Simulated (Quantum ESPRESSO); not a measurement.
# 1T-SnSSe, 1 layer: a series in the field along the normal, part 3 of 4

Aim: how the results for 1T-SnSSe, 1 layer change with the field along the normal.

Quantum ESPRESSO 7.5; plane-wave DFT, PBE, GBRV ultrasoft pseudopotentials.

So far. Step 2 (Variable-cell relaxation of the reference):  The last row is no step: it is a fresh SCF in the final cell with a new plane-wave basis, +12 meV from the row before, a sign that the cell is biased by the basis (Pulay stress).

## (5) Band structure, 0 V/Å

Bands along a path place the edges.

Contents of m0.bands.in:

```
&control
  prefix = 'm0.bands'
  outdir = './out'
  pseudo_dir = './pseudo'
  calculation = 'bands'
  tefield = .true.
  dipfield = .true.
/
&system
  ibrav = 0
  nat = 3
  ntyp = 3
  ecutwfc = 40
  ecutrho = 200
  occupations = 'smearing'
  smearing = 'fd'
  degauss = 0.002
  edir = 3
  emaxpos = 0.97
  eopreg = 0.04
  eamp = 0.0
  nbnd = 19
/
&electrons
  conv_thr = 1e-07
  mixing_beta = 0.4
  electron_maxstep = 120
  mixing_mode = 'local-TF'
/
ATOMIC_SPECIES
  Se  78.9710  se_pbe_v1.uspp.F.UPF
  Sn  118.7100  sn_pbe_v1.4.uspp.F.UPF
  S   32.0600  s_pbe_v1.4.uspp.F.UPF
CELL_PARAMETERS angstrom
  3.72505982100000 0.00000000000000 0.00000000000000
  -1.86252991000000 3.22599643500000 0.00000000000000
  0.00000000000000 0.00000000000000 19.04787102000000
ATOMIC_POSITIONS crystal
  Se  0.666666666700 0.333333333300 0.419577493900
  Sn  0.000000000000 0.000000000000 0.505032158500
  S   0.333333333300 0.666666666700 0.582189444300
K_POINTS crystal_b
4
  0.0000000000 0.0000000000 0.0000000000 10
  0.5000000000 0.0000000000 0.0000000000 10
  0.3333333333 0.3333333333 0.0000000000 10
  0.0000000000 0.0000000000 0.0000000000 1
```

The run is started by

```console
$ cp -r out/m0.scf.save out/m0.bands.save
$ cp out/m0.scf.xml out/m0.bands.xml
$ OMP_NUM_THREADS=1 mpirun -n 4 pw.x -nk 4 -in m0.bands.in > m0.bands.out
```

The program printed:

```text
[banner, memory and clock lines left out]
Program PWSCF v.7.5 starts

          URL

     Presently no symmetry can be used with electric field

     Atomic positions and unit cell read from directory:
     ./out/m0.bands.save/

     G-vector sticks info

     bravais-lattice index     =            0
     lattice parameter (alat)  =       7.0393  a.u.
     unit-cell volume          =    1544.6859 (a.u.)^3
     number of atoms/cell      =            3
     number of atomic types    =            3
     number of electrons       =        26.00
     number of Kohn-Sham states=           19
     kinetic-energy cutoff     =      40.0000  Ry
     charge density cutoff     =     200.0000  Ry
     Exchange-correlation=  SLA  PW   PBX  PBC
                           (   1   4   3   4   0   0   0)

     celldm(1)=   7.039343  celldm(2)=   0.000000  celldm(3)=   0.000000
     celldm(4)=   0.000000  celldm(5)=   0.000000  celldm(6)=   0.000000

     crystal axes: (cart. coord. in units of alat)
               a(1) = (   1.000000   0.000000   0.000000 )
               a(2) = (  -0.500000   0.866025   0.000000 )
               a(3) = (   0.000000   0.000000   5.113440 )

     reciprocal axes: (cart. coord. in units 2 pi/alat)
               b(1) = (  1.000000  0.577350 -0.000000 )
               b(2) = (  0.000000  1.154701  0.000000 )
               b(3) = (  0.000000 -0.000000  0.195563 )

     PseudoPot. # 1 for Se read from file:
     ./pseudo/se_pbe_v1.uspp.F.UPF
     Pseudo is Ultrasoft + core correction, Zval =  6.0
     Generated by new atomic code, or converted to UPF format
     Using radial grid of  877 points,  6 beta functions with:
                l(1) =   0
                l(2) =   0
                l(3) =   1
                l(4) =   1
                l(5) =   2
                l(6) =   2
     Q(r) pseudized with  8 coefficients,  rinner =    1.300   1.300   1.300
                                                       1.300   1.300

     PseudoPot. # 2 for Sn read from file:
     ./pseudo/sn_pbe_v1.4.uspp.F.UPF
     Pseudo is Ultrasoft + core correction, Zval = 14.0
     Generated by new atomic code, or converted to UPF format
     Using radial grid of  891 points,  6 beta functions with:
                l(1) =   0
                l(2) =   0
                l(3) =   1
                l(4) =   1
                l(5) =   2
                l(6) =   2
     Q(r) pseudized with  8 coefficients,  rinner =    1.350   1.350   1.350
                                                       1.350   1.350

     PseudoPot. # 3 for S  read from file:
     ./pseudo/s_pbe_v1.4.uspp.F.UPF
     Pseudo is Ultrasoft + core correction, Zval =  6.0
     Generated by new atomic code, or converted to UPF format
     Using radial grid of  907 points,  6 beta functions with:
                l(1) =   0
                l(2) =   0
                l(3) =   1
                l(4) =   1
                l(5) =   2
                l(6) =   2
     Q(r) pseudized with  8 coefficients,  rinner =    1.300   1.300   1.300
                                                       1.300   1.300

     atomic species   valence    mass     pseudopotential
     Se                6.00    78.97100     Se( 1.00)
     Sn               14.00   118.71000     Sn( 1.00)
     S                 6.00    32.06000     S ( 1.00)

     No symmetry found

   Cartesian axes

     site n.     atom                  positions (alat units)
         1        Se     tau(   1) = (   0.5000000   0.2886751   2.1454845  )
         2        Sn     tau(   2) = (   0.0000000   0.0000000   2.5824518  )
         3        S      tau(   3) = (   0.0000000   0.5773503   2.9769910  )

     number of k points=    31  Fermi-Dirac smearing, width (Ry)=  0.0020
                       cart. coord. in units 2pi/alat
        k(    1) = (   0.0000000   0.0000000   0.0000000), wk =   0.0645161
        k(    2) = (   0.0500000   0.0288675   0.0000000), wk =   0.0645161
        k(    3) = (   0.1000000   0.0577350   0.0000000), wk =   0.0645161
        k(    4) = (   0.1500000   0.0866025   0.0000000), wk =   0.0645161
        k(    5) = (   0.2000000   0.1154701   0.0000000), wk =   0.0645161
        k(    6) = (   0.2500000   0.1443376   0.0000000), wk =   0.0645161
        k(    7) = (   0.3000000   0.1732051   0.0000000), wk =   0.0645161
        k(    8) = (   0.3500000   0.2020726   0.0000000), wk =   0.0645161
        k(    9) = (   0.4000000   0.2309401   0.0000000), wk =   0.0645161
        k(   10) = (   0.4500000   0.2598076   0.0000000), wk =   0.0645161
        k(   11) = (   0.5000000   0.2886751   0.0000000), wk =   0.0645161
        k(   12) = (   0.4833333   0.3175426   0.0000000), wk =   0.0645161
        k(   13) = (   0.4666667   0.3464102   0.0000000), wk =   0.0645161
        k(   14) = (   0.4500000   0.3752777   0.0000000), wk =   0.0645161
        k(   15) = (   0.4333333   0.4041452   0.0000000), wk =   0.0645161
        k(   16) = (   0.4166667   0.4330127   0.0000000), wk =   0.0645161
        k(   17) = (   0.4000000   0.4618802   0.0000000), wk =   0.0645161
        k(   18) = (   0.3833333   0.4907477   0.0000000), wk =   0.0645161
        k(   19) = (   0.3666667   0.5196152   0.0000000), wk =   0.0645161
        k(   20) = (   0.3500000   0.5484828   0.0000000), wk =   0.0645161
        k(   21) = (   0.3333333   0.5773503   0.0000000), wk =   0.0645161
        k(   22) = (   0.3000000   0.5196152   0.0000000), wk =   0.0645161
        k(   23) = (   0.2666667   0.4618802   0.0000000), wk =   0.0645161
        k(   24) = (   0.2333333   0.4041452   0.0000000), wk =   0.0645161
        k(   25) = (   0.2000000   0.3464102   0.0000000), wk =   0.0645161
        k(   26) = (   0.1666667   0.2886751   0.0000000), wk =   0.0645161
        k(   27) = (   0.1333333   0.2309401   0.0000000), wk =   0.0645161
        k(   28) = (   0.1000000   0.1732051   0.0000000), wk =   0.0645161
        k(   29) = (   0.0666667   0.1154701   0.0000000), wk =   0.0645161
        k(   30) = (   0.0333333   0.0577350   0.0000000), wk =   0.0645161
        k(   31) = (   0.0000000   0.0000000   0.0000000), wk =   0.0645161

     Dense  grid:    73663 G-vectors     FFT dimensions: (  32,  32, 180)

     Smooth grid:    52807 G-vectors     FFT dimensions: (  30,  30, 150)

     The potential is recalculated from file :
     ./out/m0.bands.save/charge-density

     negative rho (up, down):  2.461E-04 0.000E+00

     Adding external electric field

     Computed dipole along edir(3) :
        Dipole               -0.0418 Ry au,         -0.1063 Debye
        Dipole field         -0.0003 Ry au,

        Potential amp.        0.0235 Ry
        Total length         34.5554 bohr

     Starting wfcs are   17 randomized atomic wfcs +    2 random wfcs

     Band Structure Calculation
     Davidson diagonalization with overlap

     ethr =  3.85E-10,  avg # of iterations = 71.8

     End of band structure calculation

          k = 0.0000 0.0000 0.0000 (  6583 PWs)   bands (ev):

   -23.2644 -23.2644 -23.2244 -23.2062 -23.2062 -15.7746 -14.2570  -7.6186
    -3.3522  -2.9733  -2.9733  -2.0112  -2.0112  -0.2707   1.3263   2.8174
     2.8174   3.4876   3.8120

          k = 0.0500 0.0289 0.0000 (  6541 PWs)   bands (ev):

   -23.2655 -23.2631 -23.2235 -23.2072 -23.2063 -15.7484 -14.2377  -7.6217
    -3.3420  -3.1682  -3.0306  -2.2023  -2.0170  -0.1235   1.5120   2.7235
     2.8797   3.5514   3.8444

          k = 0.1000 0.0577 0.0000 (  6543 PWs)   bands (ev):

   -23.2689 -23.2592 -23.2208 -23.2099 -23.2063 -15.6703 -14.1813  -7.6364
    -3.6582  -3.2994  -3.1849  -2.6396  -2.0400   0.1611   1.8719   2.6356
     3.0503   3.6928   3.9420

          k = 0.1500 0.0866 0.0000 (  6554 PWs)   bands (ev):

   -23.2746 -23.2535 -23.2177 -23.2125 -23.2060 -15.5421 -14.0924  -7.6798
    -4.2519  -3.3991  -3.2905  -3.1028  -2.0869   0.3273   2.0165   2.9294
     3.2862   3.8585   4.1172

          k = 0.2000 0.1155 0.0000 (  6576 PWs)   bands (ev):

   -23.2824 -23.2470 -23.2202 -23.2088 -23.2049 -15.3671 -13.9792  -7.7798
    -4.8438  -3.6728  -3.6378  -3.1344  -2.1554   0.2313   2.1093   3.3586
     3.5293   4.0231   4.3865

          k = 0.2500 0.1443 0.0000 (  6584 PWs)   bands (ev):

   -23.2917 -23.2412 -23.2249 -23.2024 -23.2022 -15.1511 -13.8539  -7.9656
    -5.3678  -4.0716  -3.8738  -3.0608  -2.2363  -0.0491   2.2287   3.5716
     3.7265   4.2354   4.7010

          k = 0.3000 0.1732 0.0000 (  6576 PWs)   bands (ev):

   -23.3014 -23.2370 -23.2294 -23.1981 -23.1953 -14.9032 -13.7331  -8.2401
    -5.8026  -4.3489  -4.0875  -2.9914  -2.3187  -0.3819   2.2875   3.5531
     3.8516   4.4228   4.8145

          k = 0.3500 0.2021 0.0000 (  6596 PWs)   bands (ev):

   -23.3104 -23.2347 -23.2332 -23.1927 -23.1890 -14.6380 -13.6376  -8.5607
    -6.1558  -4.4903  -4.2654  -2.9433  -2.3929  -0.6900   2.2758   3.4628
     3.9109   4.2967   5.1091

          k = 0.4000 0.2309 0.0000 (  6604 PWs)   bands (ev):

   -23.3176 -23.2361 -23.2337 -23.1877 -23.1840 -14.3788 -13.5878  -8.8573
    -6.4289  -4.5265  -4.3984  -2.9247  -2.4510  -0.9308   2.2307   3.4049
     3.9286   4.0503   5.5722

          k = 0.4500 0.2598 0.0000 (  6594 PWs)   bands (ev):

   -23.3224 -23.2380 -23.2333 -23.1841 -23.1808 -14.1656 -13.5903  -9.0645
    -6.6058  -4.5130  -4.4804  -2.9286  -2.4880  -1.0806   2.1885   3.4199
     3.8168   3.9289   6.1168

          k = 0.5000 0.2887 0.0000 (  6600 PWs)   bands (ev):

   -23.3240 -23.2386 -23.2333 -23.1828 -23.1797 -14.0734 -13.6075  -9.1386
    -6.6674  -4.5081  -4.5014  -2.9341  -2.5007  -1.1308   2.1718   3.4646
     3.6945   3.9273   6.6575

          k = 0.4833 0.3175 0.0000 (  6602 PWs)   bands (ev):

   -23.3233 -23.2382 -23.2339 -23.1832 -23.1798 -14.0674 -13.6052  -9.1395
    -6.6576  -4.5684  -4.4993  -2.9291  -2.5432  -1.0784   2.2320   3.4763
     3.7222   3.8931   6.6680

          k = 0.4667 0.3464 0.0000 (  6626 PWs)   bands (ev):

   -23.3213 -23.2372 -23.2356 -23.1843 -23.1800 -14.0496 -13.5985  -9.1425
    -6.6284  -4.7126  -4.5174  -2.9174  -2.6568  -0.9379   2.4003   3.5103
     3.7987   3.8105   6.6975

          k = 0.4500 0.3753 0.0000 (  6633 PWs)   bands (ev):

   -23.3181 -23.2388 -23.2351 -23.1861 -23.1803 -14.0205 -13.5883  -9.1485
    -6.5801  -4.9125  -4.5569  -2.9049  -2.8085  -0.7475   2.6436   3.5629
     3.6776   3.9632   6.7405

          k = 0.4333 0.4041 0.0000 (  6627 PWs)   bands (ev):

   -23.3139 -23.2428 -23.2326 -23.1885 -23.1808 -13.9811 -13.5764  -9.1585
    -6.5134  -5.1349  -4.6269  -2.9645  -2.8936  -0.5474   2.9126   3.5176
     3.6816   4.1922   6.7883

          k = 0.4167 0.4330 0.0000 (  6637 PWs)   bands (ev):

   -23.3088 -23.2477 -23.2294 -23.1915 -23.1813 -13.9329 -13.5648  -9.1738
    -6.4292  -5.3525  -4.7361  -3.0895  -2.8904  -0.3700   3.1456   3.3993
     3.8368   4.4984   6.8219

          k = 0.4000 0.4619 0.0000 (  6647 PWs)   bands (ev):

   -23.3030 -23.2533 -23.2257 -23.1947 -23.1820 -13.8777 -13.5567  -9.1945
    -6.3297  -5.5452  -4.8856  -3.1690  -2.8948  -0.2354   3.2945   3.3146
     4.0677   4.8728   6.8137

          k = 0.3833 0.4907 0.0000 (  6631 PWs)   bands (ev):

   -23.2969 -23.2595 -23.2215 -23.1982 -23.1826 -13.8176 -13.5556  -9.2196
    -6.2192  -5.6975  -5.0649  -3.2007  -2.9092  -0.1498   3.2594   3.3827
     4.3261   5.2928   6.7514

          k = 0.3667 0.5196 0.0000 (  6637 PWs)   bands (ev):

   -23.2907 -23.2658 -23.2172 -23.2019 -23.1833 -13.7555 -13.5654  -9.2454
    -6.1101  -5.7939  -5.2541  -3.1943  -2.9344  -0.1066   3.2499   3.4157
     4.5455   5.7187   6.6523

          k = 0.3500 0.5485 0.0000 (  6635 PWs)   bands (ev):

   -23.2847 -23.2720 -23.2129 -23.2055 -23.1838 -13.6944 -13.5901  -9.2662
    -6.0380  -5.8087  -5.4251  -3.1660  -2.9669  -0.0918   3.2707   3.4125
     4.6784   6.0727   6.5574

          k = 0.3333 0.5774 0.0000 (  6627 PWs)   bands (ev):

   -23.2803 -23.2764 -23.2093 -23.2088 -23.1840 -13.6470 -13.6240  -9.2749
    -6.0228  -5.7772  -5.5111  -3.1456  -2.9872  -0.0900   3.2933   3.3967
     4.7178   6.2092   6.5248

          k = 0.3000 0.5196 0.0000 (  6639 PWs)   bands (ev):

   -23.2890 -23.2672 -23.2155 -23.2043 -23.1829 -13.7899 -13.5446  -9.2273
    -6.0743  -5.8152  -5.2621  -3.2384  -2.9009  -0.0794   3.1701   3.4930
     4.6201   6.0164   6.3182

          k = 0.2667 0.4619 0.0000 (  6621 PWs)   bands (ev):

   -23.2958 -23.2582 -23.2204 -23.2038 -23.1809 -14.0279 -13.5067  -9.0660
    -6.1444  -5.6794  -4.8670  -3.3762  -2.7752  -0.0288   2.9943   3.6035
     4.4229   5.7571   5.8316

          k = 0.2333 0.4041 0.0000 (  6593 PWs)   bands (ev):

   -23.2983 -23.2514 -23.2234 -23.2056 -23.1808 -14.3255 -13.5336  -8.7967
    -6.0601  -5.4792  -4.4481  -3.4357  -2.6917   0.0572   2.8909   3.6061
     4.1907   5.3532   5.5253

          k = 0.2000 0.3464 0.0000 (  6609 PWs)   bands (ev):

   -23.2965 -23.2472 -23.2243 -23.2078 -23.1845 -14.6465 -13.6215  -8.4625
    -5.7927  -5.2738  -4.0461  -3.3465  -2.6668   0.1611   2.8822   3.4376
     3.9599   4.9867   5.2126

          k = 0.1667 0.2887 0.0000 (  6597 PWs)   bands (ev):

   -23.2912 -23.2461 -23.2230 -23.2096 -23.1915 -14.9584 -13.7522  -8.1304
    -5.3683  -5.0305  -3.6909  -3.1363  -2.6641   0.2719   2.8905   3.1313
     3.7674   4.7249   4.8361

          k = 0.1333 0.2309 0.0000 (  6575 PWs)   bands (ev):

   -23.2839 -23.2480 -23.2199 -23.2111 -23.1996 -15.2371 -13.9005  -7.8701
    -4.8688  -4.6247  -3.4096  -2.9759  -2.5531   0.3751   2.7360   2.8279
     3.6483   4.3666   4.5458

          k = 0.1000 0.1732 0.0000 (  6553 PWs)   bands (ev):

   -23.2763 -23.2525 -23.2158 -23.2143 -23.2049 -15.4663 -14.0420  -7.7148
    -4.3464  -4.0192  -3.2743  -2.8665  -2.3208   0.4067   2.4347   2.5915
     3.4910   4.0015   4.2298

          k = 0.0667 0.1155 0.0000 (  6531 PWs)   bands (ev):

   -23.2700 -23.2581 -23.2196 -23.2110 -23.2062 -15.6358 -14.1569  -7.6455
    -3.7652  -3.4264  -3.2762  -2.6327  -2.1263   0.2446   2.0467   2.5286
     3.1670   3.7477   3.9878

          k = 0.0333 0.0577 0.0000 (  6545 PWs)   bands (ev):

   -23.2658 -23.2627 -23.2232 -23.2075 -23.2063 -15.7397 -14.2313  -7.6229
    -3.3391  -3.2208  -3.0594  -2.2472  -2.0281  -0.0816   1.5679   2.6944
     2.9038   3.5700   3.8552

          k = 0.0000 0.0000 0.0000 (  6583 PWs)   bands (ev):

   -23.2644 -23.2644 -23.2244 -23.2062 -23.2062 -15.7746 -14.2570  -7.6186
    -3.3522  -2.9733  -2.9733  -2.0112  -2.0112  -0.2707   1.3263   2.8174
     2.8174   3.4876   3.8120

     XML data file, pseudopotentials, collected wavefunctions

                                        0.00s GPU  (     533 calls)
```

Wall time 25 s (4 MPI ranks of Intel Xeon Platinum 8488C (Sapphire Rapids), shared host); peak memory 0.37 GiB; 98 s of CPU time.

Read from the output:

| Quantity | Value |
| --- | --- |
| gap by band count | 0.8804 eV |

Band numbers count within the set of bands kept for display. Electronic bands along the path, in eV, zero at the highest filled level of the SCF mesh; v1 is the highest filled band, c1 the lowest empty one:

```tsv
point	v4	v3	v2	v1	c1	c2	c3	c4
Γ	-0.96	-0.96	0.00	0.00	1.74	3.34	4.83	4.83
halfway	-2.06	-1.86	-1.05	-0.23	1.96	4.24	5.58	5.74
M	-2.50	-2.49	-0.92	-0.49	0.88	4.18	5.48	5.71
halfway	-3.34	-2.72	-1.08	-0.88	1.64	5.16	5.41	5.85
K	-3.77	-3.50	-1.13	-0.98	1.92	5.30	5.41	6.73
halfway	-3.02	-1.68	-1.13	-0.65	2.28	4.90	5.14	5.78
Γ	-0.96	-0.96	0.00	0.00	1.74	3.34	4.83	4.83
```

Along this path the valence top lies at Γ and the conduction bottom at M.

## (6) Ground state, 0.05 V/Å

Contents of m1.scf.in:

```
&control
  prefix = 'm1.scf'
  outdir = './out'
  pseudo_dir = './pseudo'
  calculation = 'scf'
  tprnfor = .true.
  tefield = .true.
  dipfield = .true.
/
&system
  ibrav = 0
  nat = 3
  ntyp = 3
  ecutwfc = 40
  ecutrho = 200
  occupations = 'smearing'
  smearing = 'fd'
  degauss = 0.002
  edir = 3
  emaxpos = 0.97
  eopreg = 0.04
  eamp = 0.00097235
  nbnd = 19
/
&electrons
  conv_thr = 1e-09
  mixing_beta = 0.4
  electron_maxstep = 120
  mixing_mode = 'plain'
  startingpot = 'file'
/
ATOMIC_SPECIES
  Se  78.9710  se_pbe_v1.uspp.F.UPF
  Sn  118.7100  sn_pbe_v1.4.uspp.F.UPF
  S   32.0600  s_pbe_v1.4.uspp.F.UPF
CELL_PARAMETERS angstrom
  3.72505982100000 0.00000000000000 0.00000000000000
  -1.86252991000000 3.22599643500000 0.00000000000000
  0.00000000000000 0.00000000000000 19.04787102000000
ATOMIC_POSITIONS crystal
  Se  0.666666666700 0.333333333300 0.419577493900
  Sn  0.000000000000 0.000000000000 0.505032158500
  S   0.333333333300 0.666666666700 0.582189444300
K_POINTS automatic
  6 6 1 0 0 0
```

The run is started by

```console
$ cp -r out/m0.scf.save out/m1.scf.save
$ OMP_NUM_THREADS=1 mpirun -n 4 pw.x -nk 2 -in m1.scf.in > m1.scf.out
```

The program printed:

```text
[banner, memory and clock lines left out]
Program PWSCF v.7.5 starts
[...]
number of electrons       =        26.00
     number of Kohn-Sham states=           19
     kinetic-energy cutoff     =      40.0000  Ry
     charge density cutoff     =     200.0000  Ry
[...]
number of k points=    20  Fermi-Dirac smearing, width (Ry)=  0.0020
[...]
Dense  grid:    73663 G-vectors     FFT dimensions: (  32,  32, 180)
[...]
The initial density is read from file :
[...]
negative rho (up, down):  2.461E-04 0.000E+00
[...]
Starting wfcs are   17 randomized atomic wfcs +    2 random wfcs
[...]
negative rho (up, down):  2.459E-04 0.000E+00
[...]
estimated scf accuracy    <       0.00193438 Ry
[...]
negative rho (up, down):  2.447E-04 0.000E+00
[...]
estimated scf accuracy    <       0.01352987 Ry
[...]
negative rho (up, down):  2.451E-04 0.000E+00
[...]
estimated scf accuracy    <       0.00000286 Ry
[...]
negative rho (up, down):  2.453E-04 0.000E+00
[...]
estimated scf accuracy    <       0.00000115 Ry
[...]
negative rho (up, down):  2.454E-04 0.000E+00
[...]
estimated scf accuracy    <       0.00000006 Ry
[...]
negative rho (up, down):  2.455E-04 0.000E+00
[...]
estimated scf accuracy    <          8.9E-09 Ry
[...]
negative rho (up, down):  2.455E-04 0.000E+00
[...]
estimated scf accuracy    <          1.1E-09 Ry
[...]
negative rho (up, down):  2.456E-04 0.000E+00
[...]
Computed dipole along edir(3) :
        Dipole               -0.0101 Ry au,         -0.0257 Debye
        Dipole field         -0.0001 Ry au,
        E field amplitude [Ha a.u.]:  9.7235E-04
        Potential amp.        0.0729 Ry
        Total length         34.5554 bohr
[...]
the Fermi energy is    -1.5723 ev
!    total energy              =    -227.01222541 Ry
     estimated scf accuracy    <          1.7E-10 Ry
     smearing contrib. (-TS)   =      -0.00000000 Ry
     internal energy E=F+TS    =    -227.01222541 Ry
[...]
one-electron contribution =    -791.05852961 Ry
     hartree contribution      =     402.25194482 Ry
     xc contribution           =     -81.20873568 Ry
     ewald contribution        =     243.00307455 Ry
     electric field correction =       0.00002050 Ry
     convergence has been achieved in   8 iterations
     negative rho (up, down):  2.456E-04 0.000E+00
[...]
Total force =     0.004138     Total SCF correction =     0.000095
[...]
```

Elapsed: 19 s, on 4 MPI ranks; peak memory 0.35 GiB.

This step gave:

| Property | Result |
| --- | --- |
| free energy | -3088.6587 eV |
| Fermi energy | -1.572 eV |
| dipole along the normal | -0.005351 e·Å |
| valence top, on the run's zero | -2.010 eV |
| conduction bottom, on the run's zero | -1.126 eV |
| gap by band count | 0.8840 eV |

[end of part 3 of 4]

[Logs are printed without paths, hosts, clocks, repeated set-up lines and the standing remarks that a program may print on its own settings, such as how far it seeks lower states.]

[Hosts, paths, dates, database ids (printed as entryN), source tags and the programs' standing remarks are cut or masked in the printed files.]

[Maps of the electrostatic potential energy from the unnamed code leave out the sawtooth potential of an applied field or a dipole correction, so their vacuum need not be flat; planar profiles and work functions include it.]
